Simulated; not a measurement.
Records of electronic-structure calculations.

### NaCdCl3 (model cell, started as cubic perovskite with Cd in the octahedra): the cell at rest

It takes space group Pm-3m (No. 221, cubic). Conventional cell: a = 5.170 Å, b = 5.170 Å, c = 5.170 Å, α = 90.00°, β = 90.00°, γ = 90.00°. Na has 12 Cl at 3.66 Å nearest. Nearest to Cd lie 6 Cl at 2.58 Å. Nearest to Cl lie 2 Cd at 2.58 Å. Farther neighbours and most contacts between anions are not listed.

```xyz
5
Lattice="5.1696 0.0000 0.0000 0.0000 5.1696 0.0000 0.0000 0.0000 5.1696" Properties=species:S:1:pos:R:3 pbc="T T T"
Na    0.0000    0.0000    0.0000
Cd    2.5848    2.5848    2.5848
Cl    2.5848    2.5848    0.0000
Cl    2.5848    0.0000    2.5848
Cl    0.0000    2.5848    2.5848
```

```
method                                       : DFT r2SCAN, scalar-relativistic, plane waves, PAW; PAW set soft_1
program                                      : unnamed code
settings of one run                          : cutoff 500 eV, 6×6×6 k-mesh, fixed occupations, PAW set soft 1
cost                                         : 5 runs, 26 s in all on 4 threads of Arm Neoverse V2, shared host (the runs of this entry)
notes                                        : The structure was built from a prototype and need not be the compound’s stable phase. The starting cell was built on a prototype and not taken from a measurement, so the phase need not exist.
space group after relaxation (within 0.01 Å) : Pm-3m
lattice constant a                           : 5.170 Å
lattice constant b                           : 5.170 Å
lattice constant c                           : 5.170 Å
volume per atom                              : 27.6 Å³
gap on the k-mesh                            : 2.59 eV
```

The forces vanish by symmetry and the pressure is -0.008 GPa, within the tolerances set. The cell now holds 27.63 Å³/atom. The relaxation keeps the symmetry of its start, so it says nothing on stability against lower symmetry.

[Logs are printed without paths, hosts, clocks, repeated set-up lines and the standing remarks that a program may print on its own settings, such as how far it seeks lower states.]

[Hosts, paths, dates, database ids (printed as entryN), source tags and the programs' standing remarks are cut or masked in the printed files.]
